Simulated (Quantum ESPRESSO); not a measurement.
# Al2O3(0001), one Al layer on each face: a series in the number of units, part 2 of 13

Aim: how the results for Al2O3(0001), one Al layer on each face change with the number of units.

Quantum ESPRESSO 7.5; plane-wave DFT, PBE, GBRV ultrasoft pseudopotentials.

So far. Step 2 (Variable-cell relaxation of the reference):  The last row is no step: it is a fresh SCF in the final cell with a new plane-wave basis, -2 meV from the row before. The relaxed cell has a = 4.815, c = 13.139 Å (conventional setting).

**3. Ground state of the reference**

A bulk run at that cell gives the reference energy and levels.

Contents of ref.bulk.in:

```
&control
  prefix = 'ref.bulk'
  outdir = './out'
  pseudo_dir = './pseudo'
  calculation = 'scf'
  tprnfor = .true.
/
&system
  ibrav = 0
  nat = 30
  ntyp = 2
  ecutwfc = 40
  ecutrho = 200
  occupations = 'smearing'
  smearing = 'fd'
  degauss = 0.002
  nbnd = 76
/
&electrons
  conv_thr = 1e-09
  mixing_beta = 0.4
  electron_maxstep = 120
/
ATOMIC_SPECIES
  Al  26.9815  al_pbe_v1.uspp.F.UPF
  O   15.9990  o_pbe_v1.2.uspp.F.UPF
CELL_PARAMETERS angstrom
  4.81477010500000 0.00000000000000 0.00000000000000
  -2.40738505300000 4.16971322500000 0.00000000000000
  0.00000000000000 0.00000000000000 13.13887216800000
ATOMIC_POSITIONS crystal
  Al  0.000000000000 0.000000000000 0.352194801300
  Al  0.000000000000 0.000000000000 0.147803480700
  Al  0.666666666700 0.333333333300 0.685529303600
  Al  0.666666666700 0.333333333300 0.481138221700
  Al  0.333333333300 0.666666666700 0.018862876100
  Al  0.333333333300 0.666666666700 0.814471316700
  Al  0.000000000000 0.000000000000 0.647805198700
  Al  0.000000000000 0.000000000000 0.852196519300
  Al  0.666666666700 0.333333333300 0.981137123900
  Al  0.666666666700 0.333333333300 0.185528683300
  Al  0.333333333300 0.666666666700 0.314470696400
  Al  0.333333333300 0.666666666700 0.518861778300
  O   0.306204741700 0.000000088300 0.249999590100
  O   -0.000000088300 0.306204653400 0.249999590100
  O   0.693795346600 0.693795258300 0.249999590100
  O   0.972871494600 0.333333289200 0.583333538200
  O   0.666666710800 0.639538205400 0.583333538200
  O   0.360461794600 0.027128505400 0.583333538200
  O   0.639537855600 0.666666622500 0.916666871700
  O   0.333333377500 0.972871233100 0.916666871700
  O   0.027128766900 0.360462144400 0.916666871700
  O   0.693795258300 -0.000000088300 0.750000409900
  O   0.000000088300 0.693795346600 0.750000409900
  O   0.306204653400 0.306204741700 0.750000409900
  O   0.360462144400 0.333333377500 0.083333128300
  O   0.666666622500 0.027128766900 0.083333128300
  O   0.972871233100 0.639537855600 0.083333128300
  O   0.027128505400 0.666666710800 0.416666461800
  O   0.333333289200 0.360461794600 0.416666461800
  O   0.639538205400 0.972871494600 0.416666461800
K_POINTS automatic
  6 6 2 0 0 0
```

On the command line:

```bash
$ OMP_NUM_THREADS=1 mpirun -n 8 pw.x -nk 4 -in ref.bulk.in > ref.bulk.out
```

What it wrote:

```text
[banner, memory and clock lines left out]
Program PWSCF v.7.5 starts
[citation notice left out]

[...]
Message from routine setup:
[...]
bravais-lattice index     =            0
     lattice parameter (alat)  =       9.0986  a.u.
     unit-cell volume          =    1780.0673 (a.u.)^3
     number of atoms/cell      =           30
     number of atomic types    =            2
     number of electrons       =       144.00
     number of Kohn-Sham states=           76
     kinetic-energy cutoff     =      40.0000  Ry
     charge density cutoff     =     200.0000  Ry
     scf convergence threshold =      1.0E-09
     mixing beta               =       0.4000
     number of iterations used =            8  plain     mixing
     Exchange-correlation= SLA  PW   PBE  PBE
                           (   1   4   3   4   0   0   0)

[...]
PseudoPot. # 1 for Al read from file:
     ./pseudo/al_pbe_v1.uspp.F.UPF
     Pseudo is Ultrasoft + core correction, Zval =  3.0
     Generated by new atomic code, or converted to UPF format
     Using radial grid of  893 points,  3 beta functions with:
                l(1) =   0
                l(2) =   1
                l(3) =   2
     Q(r) pseudized with  8 coefficients,  rinner =    0.900   0.900   0.900
                                                       0.900   0.900

     PseudoPot. # 2 for O  read from file:
     ./pseudo/o_pbe_v1.2.uspp.F.UPF
     Pseudo is Ultrasoft + core correction, Zval =  6.0
     Generated by new atomic code, or converted to UPF format
     Using radial grid of  737 points,  5 beta functions with:
                l(1) =   0
                l(2) =   0
                l(3) =   1
                l(4) =   1
                l(5) =   2
     Q(r) pseudized with  8 coefficients,  rinner =    0.900   0.900   0.900
                                                       0.900   0.900

     atomic species   valence    mass     pseudopotential
     Al                3.00    26.98150     Al( 1.00)
     O                 6.00    15.99900     O ( 1.00)

      6 Sym. Ops., with inversion, found

[...]
number of k points=    16  Fermi-Dirac smearing, width (Ry)=  0.0020
[...]
Dense  grid:    85089 G-vectors     FFT dimensions: (  45,  45, 120)

     Smooth grid:    60843 G-vectors     FFT dimensions: (  40,  40, 100)

     Check: negative core charge=   -0.000001

     Initial potential from superposition of free atoms

     starting charge     143.9704, renormalised to     144.0000
     Starting wfcs are  120 randomized atomic wfcs

     per-process dynamical memory:    82.6 Mb

     Self-consistent Calculation

     iteration #  1     ecut=    40.00 Ry     beta= 0.40
     Davidson diagonalization with overlap
     ethr =  1.00E-02,  avg # of iterations =  2.0

     total energy              =    -664.46631687 Ry
     estimated scf accuracy    <       6.17316077 Ry

     iteration #  2     ecut=    40.00 Ry     beta= 0.40
[...]
total energy              =    -665.79879163 Ry
     estimated scf accuracy    <       0.17273775 Ry

     iteration #  3     ecut=    40.00 Ry     beta= 0.40
[...]
total energy              =    -665.79960083 Ry
     estimated scf accuracy    <       0.07489315 Ry

     iteration #  4     ecut=    40.00 Ry     beta= 0.40
[...]
total energy              =    -665.80455048 Ry
     estimated scf accuracy    <       0.02886466 Ry

     iteration #  5     ecut=    40.00 Ry     beta= 0.40
[...]
total energy              =    -665.80964888 Ry
     estimated scf accuracy    <       0.00012869 Ry

     iteration #  6     ecut=    40.00 Ry     beta= 0.40
[...]
total energy              =    -665.80926331 Ry
     estimated scf accuracy    <       0.00149077 Ry

[...]
iteration #  9     ecut=    40.00 Ry     beta= 0.40
[...]
total energy              =    -665.80964714 Ry
     estimated scf accuracy    <       0.00000011 Ry

     iteration # 10     ecut=    40.00 Ry     beta= 0.40
[...]
total energy              =    -665.80964713 Ry
     estimated scf accuracy    <       0.00000007 Ry

     iteration # 11     ecut=    40.00 Ry     beta= 0.40
[...]
total energy              =    -665.80964715 Ry
     estimated scf accuracy    <          5.4E-09 Ry

     iteration # 12     ecut=    40.00 Ry     beta= 0.40
[...]
End of self-consistent calculation

          k = 0.0000 0.0000 0.0000 (  7567 PWs)   bands (ev):

   -11.7034 -11.2524 -11.2524 -10.1684 -10.1684  -9.4792  -9.2086  -9.2086
    -9.1397  -9.1397  -9.1397  -9.1397  -8.9722  -8.9722  -8.9722  -8.9722
    -8.8740  -8.8740   0.5423   1.5001   1.5428   1.5428   1.8929   1.8929
     1.9836   1.9836   2.2214   2.2214   2.3722   2.3722   2.3722   2.3722
     2.9862   3.1441   3.1441   3.5473   3.5473   3.5473   3.5473   4.1014
     4.3656   4.3656   4.3739   4.6569   4.6569   4.8987   4.8987   4.8987
     4.8987   5.6817   5.6817   5.9304   5.9304   6.0120   6.0120   6.0120
     6.0120   6.0836   6.0836   6.8271   6.8271   6.8271   6.8271   6.8331
     6.8331   7.1093   7.1093   7.1093   7.1093   7.2478   7.2478   7.2798
    13.0878  14.6267  14.6267  16.0941

          k = 0.0000 0.0000-0.1832 (  7538 PWs)   bands (ev):

   -11.5871 -11.5870 -10.7474 -10.7474  -9.6779  -9.6778  -9.1912  -9.1912
    -9.1911  -9.1911  -9.0608  -9.0608  -9.0608  -9.0608  -8.9013  -8.9013
    -8.9012  -8.9012   0.9076   0.9076   1.5258   1.5258   1.8139   1.8139
     2.0019   2.0019   2.0020   2.0020   2.7095   2.7095   2.9954   2.9954
     2.9954   2.9954   3.2818   3.2818   3.3488   3.3488   3.3489   3.3489
     4.2638   4.2639   4.5093   4.5094   5.1008   5.1008   5.3726   5.3726
     5.3726   5.3726   5.3866   5.3866   5.3866   5.3866   6.2179   6.2179
     6.2179   6.2179   6.7208   6.7208   6.8435   6.8435   6.8435   6.8435
     6.9375   6.9375   6.9375   6.9375   7.2289   7.2289   7.2290   7.2290
    13.5895  13.5896  15.5845  15.5845

[...]
the Fermi energy is     9.7680 ev

!    total energy              =    -665.80964715 Ry
     estimated scf accuracy    <          1.1E-10 Ry
     smearing contrib. (-TS)   =       0.00000000 Ry
     internal energy E=F+TS    =    -665.80964715 Ry

     The total energy is F=E-TS. E is the sum of the following terms:
     one-electron contribution =    -121.19579598 Ry
     hartree contribution      =     165.15377787 Ry
     xc contribution           =    -187.05807065 Ry
     ewald contribution        =    -522.70955839 Ry

     convergence has been achieved in  12 iterations

     Forces acting on atoms (cartesian axes, Ry/au):

     atom    1 type  1   force =     0.00000000    0.00000000    0.00006341
     atom    2 type  1   force =     0.00000000   -0.00000000   -0.00005254
     atom    3 type  1   force =     0.00000000    0.00000000    0.00005559
     atom    4 type  1   force =     0.00000000    0.00000000   -0.00006101
     atom    5 type  1   force =     0.00000000    0.00000000    0.00005494
     atom    6 type  1   force =     0.00000000    0.00000000   -0.00006038
     atom    7 type  1   force =     0.00000000    0.00000000   -0.00006341
     atom    8 type  1   force =     0.00000000   -0.00000000    0.00005254
     atom    9 type  1   force =     0.00000000    0.00000000   -0.00005494
     atom   10 type  1   force =     0.00000000    0.00000000    0.00006038
     atom   11 type  1   force =     0.00000000    0.00000000   -0.00005559
     atom   12 type  1   force =     0.00000000    0.00000000    0.00006101
     atom   13 type  2   force =    -0.00014790   -0.00000053   -0.00000078
     atom   14 type  2   force =     0.00007441   -0.00012782   -0.00000078
     atom   15 type  2   force =     0.00007349    0.00012835   -0.00000078
     atom   16 type  2   force =    -0.00014785    0.00000027    0.00000043
     atom   17 type  2   force =     0.00007369   -0.00012818    0.00000043
     atom   18 type  2   force =     0.00007416    0.00012791    0.00000043
     atom   19 type  2   force =    -0.00014794    0.00000026    0.00000043
     atom   20 type  2   force =     0.00007374   -0.00012825    0.00000043
     atom   21 type  2   force =     0.00007420    0.00012799    0.00000043
     atom   22 type  2   force =     0.00014790    0.00000053    0.00000078
     atom   23 type  2   force =    -0.00007441    0.00012782    0.00000078
     atom   24 type  2   force =    -0.00007349   -0.00012835    0.00000078
     atom   25 type  2   force =     0.00014794   -0.00000026   -0.00000043
     atom   26 type  2   force =    -0.00007374    0.00012825   -0.00000043
     atom   27 type  2   force =    -0.00007420   -0.00012799   -0.00000043
     atom   28 type  2   force =     0.00014785   -0.00000027   -0.00000043
     atom   29 type  2   force =    -0.00007369    0.00012818   -0.00000043
     atom   30 type  2   force =    -0.00007416   -0.00012791   -0.00000043

     Total force =     0.000659     Total SCF correction =     0.000002

[...]
```

Wall time 92 s (8 MPI ranks of Arm Neoverse N1, shared host); peak memory 1.1 GiB.

This step gave:

```
free energy                          : -9058.8017 eV
Fermi energy                         : 9.768 eV
valence top, on the run's zero       : 7.280 eV
conduction bottom, on the run's zero : 13.09 eV
gap by band count                    : 5.808 eV
```

(Continued in part 3 of 13.)

[Logs are printed without paths, hosts, clocks, repeated set-up lines and the standing remarks that a program may print on its own settings, such as how far it seeks lower states.]

[Hosts, paths, dates, database ids (printed as entryN), source tags and the programs' standing remarks are cut or masked in the printed files.]

[Maps of the electrostatic potential energy from the unnamed code leave out the sawtooth potential of an applied field or a dipole correction, so their vacuum need not be flat; planar profiles and work functions include it.]
